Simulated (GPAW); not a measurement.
GaBi (honeycomb monolayer), treated twice.

The cell holds 2 atoms: 1 Ga and 1 Bi. Cell: a = 4.394 Å, b = 4.394 Å, c = 11.400 Å, α = 90.0°, β = 90.0°, γ = 120.0°. Vacuum lies along c.

```
Ga Bi
1.0
     4.39433    0.00000    0.00000
    -2.19716    3.80560    0.00000
     0.00000    0.00000   11.40000
Ga Bi
1 1
Direct
  0.33333 0.66667 0.46685
  0.66667 0.33333 0.53314
```

The structure was relaxed with LDA. The runs that relaxed it are not among those shown. Spin-orbit coupling is left out unless a run names it.

The first (GPAW, one-shot HSE06 on LDA, PAW, 6×6×1 mesh, static) moved the gap on the mesh from 0.20 eV to 0.71 eV.

Question: What gap does the second give (GPAW, one-shot Hartree-Fock on LDA, PAW, 6×6×1 mesh, static)?

4.07 eV, that is +3.36 eV from the first. Without screening, exchange opens the gap far too much.

Wall times in the study that this comes from, which may hold more runs than are used here (GPAW, GaBi, 2 atoms, cutoff 450 eV), all on 4 MPI ranks of Arm Neoverse V1, shared host:

| run | level | k-mesh | wall time |
| --- | --- | --- | --- |
| SCF | LDA | 9×9×1 | 6.9 s |
| hybrid levels | HSE06 on LDA | 6×6×1 | 3.5 s |
| hybrid levels | Hartree-Fock on LDA | 6×6×1 | 3.6 s |

Each time is that of one step. Some steps read the files of earlier runs, which need not all be listed here.

[Paths, hosts, dates, memory and timing lines, banners, echoed tables and standing remarks are left out of the program output.]

[Logs are printed without paths, hosts, clocks, repeated set-up lines and the standing remarks that a program may print on its own settings, such as how far it seeks lower states.]

[Runs of the session that timed out or met a known fault of the program may be left out.]

[Hosts, paths, dates, database ids (printed as entryN), source tags and the programs' standing remarks are cut or masked in the printed files.]
